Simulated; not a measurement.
# Current across vacuum gaps: Mg(0001) / 3.5 Å vacuum / Mg(0001) and others

The current across several gaps between the same faces, first Mg(0001) / 3.5 Å vacuum / Mg(0001).

Calculated with an electronic-structure code; plane-wave DFT, LDA, PAW files; density and current solved under bias between two reservoirs (Landauer), atoms on ideal sites.

## 1. The starting structure

The cell holds 20 atoms: 20 Mg. Its edges and angles: a = 3.209 Å, b = 3.209 Å, c = 64.393 Å, α = 90.0°, β = 90.0°, γ = 120.0°. It derives from Mg. Regions: left lead, 10 atoms (10 Mg); right lead, 10 atoms (10 Mg). Vacuum lies along c.

## 2. Gap of 3.5 Å

The density is solved on a 7×7 mesh with one point along the slab's normal, since vacuum closes the cell; the transmission takes a finer 16×16 mesh, because tunnelling weighs small parts of the zone. The current is taken at 300 K, and the energy step of 0.036 eV resolves that Fermi function; the density is filled with the wider smearing of 0.1 eV, which the coarser mesh needs. The outer part of each lead acts as a reservoir.

Contents of input.yaml:

```yaml
crystal:
  lattice:
    - [3.20927, 0.0, 0.0]
    - [-1.604635, 2.7793093476, 0.0]
    - [0.0, 0.0, 64.39297]
  atoms:
    - { symbol: Mg, position: [0.3333333333, 0.6666666667, 0.1087075188] }
    - { symbol: Mg, position: [0.6666666667, 0.3333333333, 0.1491648079] }
    - { symbol: Mg, position: [0.3333333333, 0.6666666667, 0.1896220969] }
    - { symbol: Mg, position: [0.6666666667, 0.3333333333, 0.230079386] }
    - { symbol: Mg, position: [0.3333333333, 0.6666666667, 0.270536675] }
    - { symbol: Mg, position: [0.6666666667, 0.3333333333, 0.3109939641] }
    - { symbol: Mg, position: [0.3333333333, 0.6666666667, 0.3514512531] }
    - { symbol: Mg, position: [0.6666666667, 0.3333333333, 0.3919085422] }
    - { symbol: Mg, position: [0.3333333333, 0.6666666667, 0.4323658312] }
    - { symbol: Mg, position: [0.6666666667, 0.3333333333, 0.4728231203] }
    - { symbol: Mg, position: [0.6666666667, 0.3333333333, 0.5271768797] }
    - { symbol: Mg, position: [0.3333333333, 0.6666666667, 0.5676341688] }
    - { symbol: Mg, position: [0.6666666667, 0.3333333333, 0.6080914578] }
    - { symbol: Mg, position: [0.3333333333, 0.6666666667, 0.6485487469] }
    - { symbol: Mg, position: [0.6666666667, 0.3333333333, 0.6890060359] }
    - { symbol: Mg, position: [0.3333333333, 0.6666666667, 0.729463325] }
    - { symbol: Mg, position: [0.6666666667, 0.3333333333, 0.769920614] }
    - { symbol: Mg, position: [0.3333333333, 0.6666666667, 0.8103779031] }
    - { symbol: Mg, position: [0.6666666667, 0.3333333333, 0.8508351921] }
    - { symbol: Mg, position: [0.3333333333, 0.6666666667, 0.8912924812] }
kpoints:
  mp_grid: { grid: [7, 7, 1] }
hamiltonian:
  xc: lda
scf:
  occupations: { method: fermi_dirac, width: 0.1 }
  max_iter: 80
output:
  current_voltage:
    leads: [[4, 6], [14, 16]]
    bias: [0.25, 0.5, 1.0]
    kmesh: [16, 16]
    de: 0.036
    electrode_ends: [9, 10]
  write_potential: true
  write_density: true
  volumetric_format: npy
  elf: true
```

Run with:

```
> dft run input.yaml --threads 8 --pin off --max-ram 14336MiB --backend cpu --events-out ev --progress --plain --runs-dir out
```

Numbers of over 12 decimals in the logs are rounded to 6 here.

Output:

```text
Engine: dft, x86_64-unknown-linux-gnu
Pseudopotentials: kind: paw
Pseudopotential: Mg, paw, valence charge 10, recommended cutoff 420 eV (normal), Mg.paw
Functional definition: SPW92
  exchange = slater_x
  correlation = pw_c
Crystal: 20 atoms, lattice volume = 574.357 Å³
Basis set: ecut = 420 eV, 11411 PW (Γ)
Bands: 120, of which v1, the nominal top of the filled ones, is band 100 counted from 1 (99 counted from 0)
Symmetry: 12 space group operations
Space group: P-6m2 (ITA 187), of the structure as read, at distance tolerance 8.3e-5 Å
k-points: 8 of 49 (time reversal used)
Non-local potential: Mg, projectors of the file, l = 0: 3, l = 1: 2, l = 2: 1
PAW form: soft (Blöchl's): semilocal exchange-correlation on the pseudo side does not see the compensation charge
PAW frozen core: Mg, regenerated for the run's functional, and the local potential with it (the file was generated under x = pbe(κ = 0.804, μ = 0.219515), c = pbe(β = 0.066725))
PAW one-centre angular grid: Mg, 110 points (default); XC on 64 Gauss nodes
Initial density: superposition of atomic densities (neutral atoms: chi_scale 0, normalization atom), corrected by the library's trained network
Initial wavefunctions: pseudopotential atomic-orbital guess
Functional: x = slater, c = lda
SCF iter   1: F=—  HF=-38031.068743 eV  |F-HF|=—  |Δ(HF+E_count)|=         —  Δρ=5.66e-3  dr2=2.98e0  ethr=1.77e-3  ⟨swp⟩=10.4  Hψ=4183  notcnv=0  defer=21
preconditioner: auto → LDOS  [metal: Δε(μ)=0.032 eV  Ē_g=4.991 eV  σ=0.100 eV  W_gap=0.08  n_scr=88 (ndim 8)  ℏωp=9.8 eV  f_vac=0.163  D(μ)=8.76/eV (n_scr^D=34)  β→1.0]
SCF iter   2: F=—  HF=-38031.010757 eV  |F-HF|=—  |Δ(HF+E_count)|=   5.80e-2  Δρ=2.89e-3  dr2=3.54e-2  ethr=1.49e-3  ⟨swp⟩=2.2  Hψ=1208  notcnv=0  defer=19
SCF iter   3: F=—  HF=-38030.985975 eV  |F-HF|=—  |Δ(HF+E_count)|=   2.48e-2  Δρ=1.06e-3  dr2=4.62e-3  ethr=1.77e-5  ⟨swp⟩=2.0  Hψ=1882  notcnv=0  defer=19
SCF iter   4: F=—  HF=-38030.982991 eV  |F-HF|=—  |Δ(HF+E_count)|=   2.98e-3  Δρ=8.65e-5  dr2=2.05e-4  ethr=2.31e-6  ⟨swp⟩=2.0  Hψ=1738  notcnv=0  defer=19
SCF iter   5: F=—  HF=-38030.983003 eV  |F-HF|=—  |Δ(HF+E_count)|=   1.16e-5  Δρ=1.03e-5  dr2=2.48e-6  ethr=1.03e-7  ⟨swp⟩=1.9  Hψ=997  notcnv=0  defer=19
SCF iter   6: F=—  HF=-38030.983013 eV  |F-HF|=—  |Δ(HF+E_count)|=   1.05e-5  Δρ=1.84e-6  dr2=5.09e-8  ethr=5.00e-11  ⟨swp⟩=14.4  Hψ=3444  notcnv=0
SCF iter   7: F=-38030.983013 eV  HF=-38030.983013 eV  |F-HF|=8.00e-10  |Δ(HF+E_count)|=  8.44e-10  Δρ=4.73e-7  dr2=2.00e-9  ethr=2.55e-11  ⟨swp⟩=1.2  Hψ=2367  notcnv=0
SCF 1 converged in 7 iterations: F = -38030.983013 eV  dr2 = 2.00e-9
  greatest PAW one-centre occupation: 1.000 electrons in one spin orbital (limit 2), on the Mg atom at site 17 (counted from 0), in its partial waves of l = 1
bias +0 V, iteration  1: dr2 4.19e-3 eV, mean Fermi level 3.7006 eV
bias +0 V, iteration  2: dr2 1.07e-4 eV, mean Fermi level 3.7049 eV
bias +0 V, iteration  3: dr2 6.65e-6 eV, mean Fermi level 3.7058 eV
bias +0 V, iteration  4: dr2 1.80e-7 eV, mean Fermi level 3.7061 eV
bias +0 V, iteration  5: dr2 1.32e-8 eV, mean Fermi level 3.7061 eV
bias +0.25 V, iteration  1: dr2 7.48e0 eV, mean Fermi level 3.7015 eV
bias +0.25 V, iteration  2: dr2 1.58e-1 eV, mean Fermi level 3.7068 eV
bias +0.25 V, iteration  3: dr2 8.09e-4 eV, mean Fermi level 3.7066 eV
bias +0.25 V, iteration  4: dr2 5.11e-6 eV, mean Fermi level 3.7068 eV
bias +0.25 V, iteration  5: dr2 3.42e-7 eV, mean Fermi level 3.7068 eV
bias +0.25 V, iteration  6: dr2 1.94e-8 eV, mean Fermi level 3.7068 eV
bias +0.5 V, iteration  1: dr2 2.16e-2 eV, mean Fermi level 3.7039 eV
bias +0.5 V, iteration  2: dr2 1.35e-4 eV, mean Fermi level 3.7044 eV
bias +0.5 V, iteration  3: dr2 4.62e-6 eV, mean Fermi level 3.7043 eV
bias +0.5 V, iteration  4: dr2 4.66e-7 eV, mean Fermi level 3.7043 eV
bias +0.5 V, iteration  5: dr2 2.03e-8 eV, mean Fermi level 3.7043 eV
bias +1 V, iteration  1: dr2 4.70e-1 eV, mean Fermi level 3.6825 eV
bias +1 V, iteration  2: dr2 3.77e-2 eV, mean Fermi level 3.6884 eV
bias +1 V, iteration  3: dr2 1.69e-3 eV, mean Fermi level 3.6867 eV
bias +1 V, iteration  4: dr2 2.50e-4 eV, mean Fermi level 3.6863 eV
bias +1 V, iteration  5: dr2 1.54e-5 eV, mean Fermi level 3.6862 eV
bias +1 V, iteration  6: dr2 6.07e-7 eV, mean Fermi level 3.6862 eV
bias +1 V, iteration  7: dr2 3.42e-8 eV, mean Fermi level 3.6862 eV
transmission: 99 of 990 steps passed
transmission: 198 of 990 steps passed
[...]
transmission: 1050 of 1050 steps passed
WARN: The output density's exchange-correlation potential varies sharply where the density is thin. Do not read a vacuum level from v_tot or v_xc, or from such a field of the output density. On a cell that repeats whose density bears no net charge and no dipole along the vacuum's axis use v_es (v_loc + v_h of the components); under efield.dipole_correction with no amplitude use v_es + v_field, which holds any externa [...]
SCF converged after 7 iterations
Free energy (F): -38030.983013 eV
Harris-Foulkes:  -38030.983013 eV  (|F-HF|=8.00e-10)
Internal energy: -38030.697952 eV  (E = F + TS)
E sigma→0 (E₀):  -38030.840482 eV
Entropy (-TS):   -0.285061 eV (-14.253 meV/atom)
Fermi energy:    3.701923 eV
--- Per-component energies (eV) ---
  E_band       = -7533.066046
  E_kinetic    = 1498.926653
  E_local      = -160337.710672  (includes V_loc(G=0)·N_el)
  E_nonlocal   = 1933.850352
  E_hartree    = 75341.827376
  E_xc         = -559.700139
  E_vxc        = -727.563013  (∫ρ·V_xc dr)
  E_paw        = -5430.273383  (= ΣΔE_a)
  E_vpaw       = -584.214605  (= ΣTr[D̂ρ^β])
  E_aug_tail   = -0.000012  (compensation charges beyond the density's cutoff)
  E_ewald      = 49519.372287
  E_core_change = 3.009587  (= ΣΔE_core)
  E_smearing   = -0.285061  (= −TS)
  E_closure    = 0.000000  (closes the sum)
  Σ components = -38030.983013   (vs F -38030.983013, Δ=0.00e0)
--- Band table (eV; the first three rows and the last of 8) ---
  k-point 0: bands = [... 96 lower, 0.5213, 0.8181, 1.3830, 1.7806, 2.1712, 2.6291, 3.3068, 3.7227, ... 16 higher]
  k-point 1: bands = [... 96 lower, 0.9052, 1.2010, 1.7634, 2.1638, 2.5386, 3.0006, 3.6788, 4.0914, ... 16 higher]
  k-point 2: bands = [... 96 lower, 2.0426, 2.3333, 2.8858, 3.2841, 3.6368, 4.0932, 4.7323, 5.1301, ... 16 higher]
  k-point 7: bands = [... 96 lower, 3.9888, 4.0623, 4.0645, 4.0786, 4.0792, 4.1752, 4.2032, 4.2185, ... 16 higher]
--- Current–voltage curve ---
  leads      : [4, 6] from 7.00 to 30.45 and [14, 16] from 33.95 to 57.39 Å, reservoirs outside 21.92 and 42.47
  electrodes : end at 30.45 and 33.95 Å
  density    : 160 bands, filled at a thermal energy of 1.000e-1 eV; current at 300 K
  bias (V)   current (A)   every other point   every other energy   edges, levels   drop (V)   electrons moved   misfit (meV)   iterations
        +0      0.0000e0            0.0000e0             0.0000e0        0.0000e0     +0.000            0.00e0           22.4   5
     +0.25     1.2306e-5           1.3662e-5            1.2311e-5       1.4022e-8     +0.087           1.71e-3           67.1   6
      +0.5     2.2832e-5           2.3771e-5            2.2838e-5       1.6045e-8     +0.183           3.78e-3          108.8   5
        +1     3.8476e-5           3.8468e-5            3.8466e-5       1.2591e-8     +0.408           8.70e-3          185.5   7
  At 0 V the conductance is 5.2991e-5 S, 5.9410e14 S/m².
```

The job ended after 1.9 min (8 threads of Intel Xeon 6975P-C (Granite Rapids), shared host; peak memory 3.4 GiB; 10 min of CPU time).

Numbers from this step:

| Quantity | Value |
| --- | --- |
| free energy | -38030.9830 eV |
| energy at zero smearing | -38030.8405 eV |
| Fermi energy | 3.702 eV |
| conductance at 0 V | 5.94e14 S/m² |
| conductance at 0 V per cell | 0.6839 G₀ |
| current at 0.25 V | 1.23e-5 A |
| voltage drop at 0.25 V | 0.08747 V |
| current at 0.5 V | 2.28e-5 A |
| voltage drop at 0.5 V | 0.1835 V |
| current at 1 V | 3.85e-5 A |
| voltage drop at 1 V | 0.4085 V |
| cell area | 8.920 Å² |
| I/V at the lowest positive bias, per cell | 0.6353 G₀ |

Cell area 8.920 Å². Table of current through one cell, I by bias:

| bias (V) | current through one cell, I (μA) |
| --- | --- |
| 0.000 | 0 |
| 0.250 | 12.3 |
| 0.500 | 22.8 |
| 1.000 | 38.5 |

Curves for up to five of the biases; the window between the two Fermi levels is ±V/2. Table of transmission per spin, zone mean by energy, zero at the mean Fermi level; read off at these points:

| energy (eV) | 0 V | 0.25 V | 0.5 V | 1 V |
| --- | --- | --- | --- | --- |
| -0.792 | - | - | - | 0.500 |
| -0.720 | - | - | - | 0.454 |
| -0.648 | - | - | - | 0.467 |
| -0.540 | - | - | 0.525 | 0.483 |
| -0.468 | - | - | 0.522 | 0.450 |
| -0.396 | - | 0.528 | 0.499 | 0.425 |
| -0.324 | - | 0.563 | 0.463 | 0.417 |
| -0.252 | 0.620 | 0.561 | 0.532 | 0.437 |
| -0.144 | 0.597 | 0.611 | 0.596 | 0.507 |
| -0.072 | 0.627 | 0.624 | 0.608 | 0.514 |
| 0.000 | 0.682 | 0.590 | 0.585 | 0.504 |
| 0.072 | 0.722 | 0.666 | 0.585 | 0.495 |
| 0.144 | 0.706 | 0.681 | 0.636 | 0.468 |
| 0.180 | 0.740 | 0.657 | 0.605 | 0.473 |
| 0.252 | 0.692 | 0.692 | 0.633 | 0.520 |
| 0.324 | - | 0.691 | 0.687 | 0.525 |
| 0.396 | - | 0.705 | 0.646 | 0.588 |
| 0.468 | - | - | 0.672 | 0.665 |
| 0.540 | - | - | 0.721 | 0.690 |
| 0.648 | - | - | - | 0.744 |
| 0.720 | - | - | - | 0.698 |
| 0.792 | - | - | - | 0.712 |

Table of open channels of the leads at 0 V, zone mean by energy, zero at the Fermi level:

| energy (eV) | channels left | channels right |
| --- | --- | --- |
| -0.288 | 0.848 | 0.848 |
| -0.252 | 0.918 | 0.918 |
| -0.216 | 0.848 | 0.848 |
| -0.180 | 0.895 | 0.895 |
| -0.144 | 0.895 | 0.895 |
| -0.108 | 0.941 | 0.941 |
| -0.072 | 0.941 | 0.941 |
| -0.036 | 1.04 | 1.04 |
| 0.000 | 1.13 | 1.13 |
| 0.036 | 1.06 | 1.06 |
| 0.072 | 1.06 | 1.06 |
| 0.108 | 0.965 | 0.965 |
| 0.144 | 1.01 | 1.01 |
| 0.180 | 1.08 | 1.08 |
| 0.216 | 1.06 | 1.06 |
| 0.252 | 1.01 | 1.01 |
| 0.288 | 1.04 | 1.04 |

The Hartree potential energy less that at 0 V, planar mean by z:

| z (Å) | 0.25 V (eV) | 0.5 V (eV) | 1 V (eV) |
| --- | --- | --- | --- |
| 2.5 | 0.0587 | 0.110 | 0.224 |
| 5.0 | 0.116 | 0.220 | 0.435 |
| 7.5 | 0.127 | 0.246 | 0.470 |
| 10.0 | 0.118 | 0.231 | 0.451 |
| 12.5 | 0.106 | 0.208 | 0.405 |
| 15.0 | 0.0900 | 0.179 | 0.354 |
| 17.5 | 0.0808 | 0.161 | 0.328 |
| 20.0 | 0.0531 | 0.111 | 0.246 |
| 22.5 | 0.0594 | 0.129 | 0.281 |
| 25.0 | 0.0294 | 0.0774 | 0.207 |
| 27.5 | 0.0244 | 0.0627 | 0.173 |
| 30.0 | 0.0198 | 0.0431 | 0.117 |
| 32.5 | -0.0213 | -0.0601 | -0.129 |
| 35.0 | -0.0213 | -0.0490 | -0.106 |
| 37.5 | -0.0222 | -0.0392 | -0.0647 |
| 40.0 | -0.0205 | -0.0337 | -0.0799 |
| 42.5 | -0.0506 | -0.101 | -0.214 |
| 45.0 | -0.0563 | -0.117 | -0.257 |
| 47.5 | -0.0836 | -0.169 | -0.352 |
| 50.0 | -0.0961 | -0.196 | -0.410 |
| 52.5 | -0.112 | -0.228 | -0.472 |
| 55.0 | -0.120 | -0.243 | -0.503 |
| 57.5 | -0.126 | -0.257 | -0.537 |
| 60.0 | -0.111 | -0.211 | -0.424 |
| 62.5 | -0.0515 | -0.0975 | -0.191 |

Electrostatic potential energy in the ca plane at fractional y = 0.333, with atoms of Mg within 0.2 Å of it. With pseudopotentials it is smooth inside the atoms' cores, unlike the true potential.

Ten even steps from '0' (-46 eV) to '9' (8 eV), each cell a mean:
```
99999998766899999999987667899999999999999999
99999986201689999999973004899999999999999999
99999985000589999999971003799999999999999999
99999987302689999999984115899999999999999999
99899998767899998999987668999988999999999999
88889999989999988889999889999888899999999999
88788999999999987889999999999887899999999999
98889999888999988889999889999888899999999999
```
Columns run along c (16.0 Å, from fractional 0.72 to 0.97 of the cell; values clipped at the 3rd and 97th percentile), rows up along a (3.2 Å). Atoms in or near the plane, at fractional coordinates: Mg at (0.77, 0.67), Mg at (0.85, 0.67).

ELF in the ca plane at fractional y = 0.333, with atoms of Mg within 0.2 Å of it. It is the smooth field of the valence electrons, not physical close to the nuclei.

Ten even steps from '0' (0.00) to '9' (0.75), each cell a mean:
```
65456752121157754567621111366656787531000000
78887731455127788887513553157889997531000000
88888722535226888887415344157899997531000000
77777731444137777787513442167889997531000000
64446752111257654467631111466545687531000000
31114666444666421135665445665211257531000000
20013667777766310025667777664101146531000000
31114665433566421136664335665211267531000000
```
Columns run along c (16.0 Å, from fractional 0.72 to 0.97 of the cell), rows up along a (3.2 Å). Atoms in or near the plane, at fractional coordinates: Mg at (0.77, 0.67), Mg at (0.85, 0.67).

Valence density in the ca plane at fractional y = 0.333, with atoms of Mg within 0.2 Å of it. It is the smooth field of the valence electrons, not physical close to the nuclei.

Ten steps, logarithmic in the rise over the least value, from '0' (0 e/Å³) to '9' (23 e/Å³), each cell a mean:
```
00000000121000000000001221000000000000000000
00000001686200000000014874000000000000000000
00000002898300000000016995100000000000000000
00000001576100000000004773000000000000000000
00000000121000000000001211000000000000000000
00000000000000000000000000000000000000000000
00100000000000001000000000000011000000000000
00000000000000000000000000000000000000000000
```
Columns run along c (16.0 Å, from fractional 0.72 to 0.97 of the cell), rows up along a (3.2 Å). Atoms in or near the plane, at fractional coordinates: Mg at (0.77, 0.67), Mg at (0.85, 0.67).

I/V at 0.25 V is 0.6353 G0 per cell.

By hand: at 1 V the transmission averages 0.494 per spin between −V/2 and V/2, so I ≈ G0 T V = 7.748×10⁻⁵ S × 0.494 × 1 V = 3.8e-5 A, against 3.8e-5 A from the program's sum.

## 3. Gap of 4.5 Å, plane to plane

The electrodes are moved to 4.5 Å; the physical settings stay.

The cell differs from the one that the last finished run ended in (c 64.393 → 65.393 Å).

Contents of input.yaml:

```yaml
crystal:
  lattice:
    - [3.20927, 0.0, 0.0]
    - [-1.604635, 2.7793093476, 0.0]
    - [0.0, 0.0, 65.39297]
  atoms:
    - { symbol: Mg, position: [0.3333333333, 0.6666666667, 0.1070451457] }
    - { symbol: Mg, position: [0.6666666667, 0.3333333333, 0.1468837552] }
    - { symbol: Mg, position: [0.3333333333, 0.6666666667, 0.1867223648] }
    - { symbol: Mg, position: [0.6666666667, 0.3333333333, 0.2265609744] }
    - { symbol: Mg, position: [0.3333333333, 0.6666666667, 0.2663995839] }
    - { symbol: Mg, position: [0.6666666667, 0.3333333333, 0.3062381935] }
    - { symbol: Mg, position: [0.3333333333, 0.6666666667, 0.3460768031] }
    - { symbol: Mg, position: [0.6666666667, 0.3333333333, 0.3859154126] }
    - { symbol: Mg, position: [0.3333333333, 0.6666666667, 0.4257540222] }
    - { symbol: Mg, position: [0.6666666667, 0.3333333333, 0.4655926317] }
    - { symbol: Mg, position: [0.6666666667, 0.3333333333, 0.5344073683] }
    - { symbol: Mg, position: [0.3333333333, 0.6666666667, 0.5742459778] }
    - { symbol: Mg, position: [0.6666666667, 0.3333333333, 0.6140845874] }
    - { symbol: Mg, position: [0.3333333333, 0.6666666667, 0.6539231969] }
    - { symbol: Mg, position: [0.6666666667, 0.3333333333, 0.6937618065] }
    - { symbol: Mg, position: [0.3333333333, 0.6666666667, 0.7336004161] }
    - { symbol: Mg, position: [0.6666666667, 0.3333333333, 0.7734390256] }
    - { symbol: Mg, position: [0.3333333333, 0.6666666667, 0.8132776352] }
    - { symbol: Mg, position: [0.6666666667, 0.3333333333, 0.8531162448] }
    - { symbol: Mg, position: [0.3333333333, 0.6666666667, 0.8929548543] }
kpoints:
  mp_grid: { grid: [7, 7, 1] }
hamiltonian:
  xc: lda
scf:
  occupations: { method: fermi_dirac, width: 0.1 }
  max_iter: 80
output:
  current_voltage:
    leads: [[4, 6], [14, 16]]
    bias: [0.25, 0.5, 1.0]
    kmesh: [16, 16]
    de: 0.036
    electrode_ends: [9, 10]
  write_potential: true
  write_density: true
  volumetric_format: npy
```

Output:

```text
[...]
Crystal: 20 atoms, lattice volume = 583.276 Å³
Basis set: ecut = 420 eV, 11547 PW (Γ)
Bands: 120, of which v1, the nominal top of the filled ones, is band 100 counted from 1 (99 counted from 0)
Symmetry: 12 space group operations
[...]
k-points: 8 of 49 (time reversal used)
[...]
k-point 2: bands = [... 96 lower, 2.0245, 2.1565, 2.8675, 3.0869, 3.5690, 3.8228, 4.6333, 4.8882, ... 16 higher]
  k-point 7: bands = [... 96 lower, 3.9278, 3.9571, 3.9576, 3.9692, 3.9737, 4.0010, 4.1013, 4.1050, ... 16 higher]
--- Current–voltage curve ---
[...]
electrodes : end at 30.45 and 34.95 Å
  density    : 163 bands, filled at a thermal energy of 1.000e-1 eV; current at 300 K
[...]
At 0 V the conductance is 1.9119e-5 S, 2.1435e14 S/m².
[key lines of the parts left out:]
SCF converged after 7 iterations
Free energy (F): -38030.764324 eV
Fermi energy:    3.591947 eV
```

Wall time 97 s (8 threads); peak memory 3.4 GiB.

This step gave:

| Quantity | Value |
| --- | --- |
| free energy | -38030.7643 eV |
| energy at zero smearing | -38030.6204 eV |
| Fermi energy | 3.592 eV |
| conductance at 0 V | 2.14e14 S/m² |
| conductance at 0 V per cell | 0.2468 G₀ |
| current at 0.25 V | 4.26e-6 A |
| voltage drop at 0.25 V | 0.2007 V |
| current at 0.5 V | 7.37e-6 A |
| voltage drop at 0.5 V | 0.4094 V |
| current at 1 V | 1.48e-5 A |
| voltage drop at 1 V | 0.8206 V |
| I/V at the lowest positive bias, per cell | 0.2200 G₀ |

Cell area 8.920 Å². Table of current through one cell, I by bias:

| bias (V) | current through one cell, I (μA) |
| --- | --- |
| 0.000 | 0 |
| 0.250 | 4.26 |
| 0.500 | 7.37 |
| 1.000 | 14.8 |

I/V at 0.25 V is 0.2200 G0 per cell, against 0.6353 at 3.5 Å.

[end of part 1 of 2]

[Logs are printed without paths, hosts, clocks, repeated set-up lines and the standing remarks that a program may print on its own settings, such as how far it seeks lower states.]

[Hosts, paths, dates, database ids (printed as entryN), source tags and the programs' standing remarks are cut or masked in the printed files.]
